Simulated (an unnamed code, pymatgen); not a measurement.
**Indexing a powder pattern**

The list is the powder pattern of one crystalline phase, taken with neutrons of λ = 1 Å (absorption by In left out). Its formula is InNi3P.

The pattern is calculated, not measured: kinematic powder neutron diffraction, constant wavelength, bound coherent scattering lengths of natural elements, Lorentz factor 1/(sin² θ cos θ), nuclear scattering alone (pymatgen; no thermal factor). Listed are lines of intensity 2 or more between 1° and 80°.

```tsv
2θ (°)	I
13.644	30.5
23.746	94.7
27.487	97.0
30.807	25.1
39.264	100.0
41.754	18.0
46.404	82.5
48.597	45.9
50.719	10.3
56.738	26.8
58.651	16.3
62.367	51.3
64.178	88.9
65.961	13.8
71.174	77.2
72.874	7.5
76.229	52.4
79.537	16.3
```

**Task.** Index the lines, give the cell and say what the absences tell of the space group.

Take 1/d² = (2 sin θ/λ)² for each line. The values are whole multiples N of one number, 0.056442 Å⁻², so the metric is cubic with N = h² + k² + l².

| 2θ (°) | 1/d² (Å⁻²) | N | hkl | a = d√N (Å) |
| --- | --- | --- | --- | --- |
| 13.644 | 0.05644 | 1 | 100 | 4.2093 |
| 23.746 | 0.16932 | 3 | 111 | 4.2093 |
| 27.487 | 0.22577 | 4 | 200 | 4.2092 |
| 30.807 | 0.28221 | 5 | 210 | 4.2092 |
| 39.264 | 0.45152 | 8 | 220 | 4.2092 |
| 41.754 | 0.50798 | 9 | 221, 300 | 4.2092 |
| 46.404 | 0.62086 | 11 | 311 | 4.2092 |
| 48.597 | 0.67730 | 12 | 222 | 4.2092 |
| 50.719 | 0.73375 | 13 | 320 | 4.2092 |
| 56.738 | 0.90306 | 16 | 400 | 4.2092 |
| 58.651 | 0.95950 | 17 | 322, 410 | 4.2092 |
| 62.367 | 1.07239 | 19 | 331 | 4.2092 |
| 64.178 | 1.12885 | 20 | 420 | 4.2092 |
| 65.961 | 1.18528 | 21 | 421 | 4.2092 |
| 71.174 | 1.35461 | 24 | 422 | 4.2092 |
| 72.874 | 1.41105 | 25 | 430, 500 | 4.2092 |
| 76.229 | 1.52392 | 27 | 511, 333 | 4.2092 |
| 79.537 | 1.63680 | 29 | 432, 520 | 4.2092 |

Cell: a = 4.2092 Å; volume 74.6 Å³.

In the true structure no condition holds for general hkl: the lattice is primitive. The space group sets no further condition on zones or rows. Absences alone leave P23, Pm-3, P432, P-43m and Pm-3m; intensities must choose among them.

In the model, 1 formula unit of InNi3P fills the cell, 14.9 Å³ a site, density 7.17 g/cm³.

The pattern was computed from this structure, InNi3P, Pm-3m (no. 221):

```
site  atom    x    y    z
  1a    In    0    0    0
  3c    Ni    0  1/2  1/2
  1b     P  1/2  1/2  1/2
```

A made-up structure: cell and coordinates come from a PBE relaxation of a made-up starting structure.

Wall times of the underlying runs (InNi3P), all on 4 threads of Arm Neoverse V2, shared host:

| program | run | level | atoms | k-mesh | cutoff | wall time |
| --- | --- | --- | --- | --- | --- | --- |
| pymatgen | neutron powder pattern | – | – | – | – | 1.1 s |
| unnamed code | cell relaxation | PBE, spin-polarised | 5 | 7×7×7 | 420 eV | 15 s |

[Logs are printed without paths, hosts, clocks, repeated set-up lines and the standing remarks that a program may print on its own settings, such as how far it seeks lower states.]

[A formula made up here can match a known compound.]
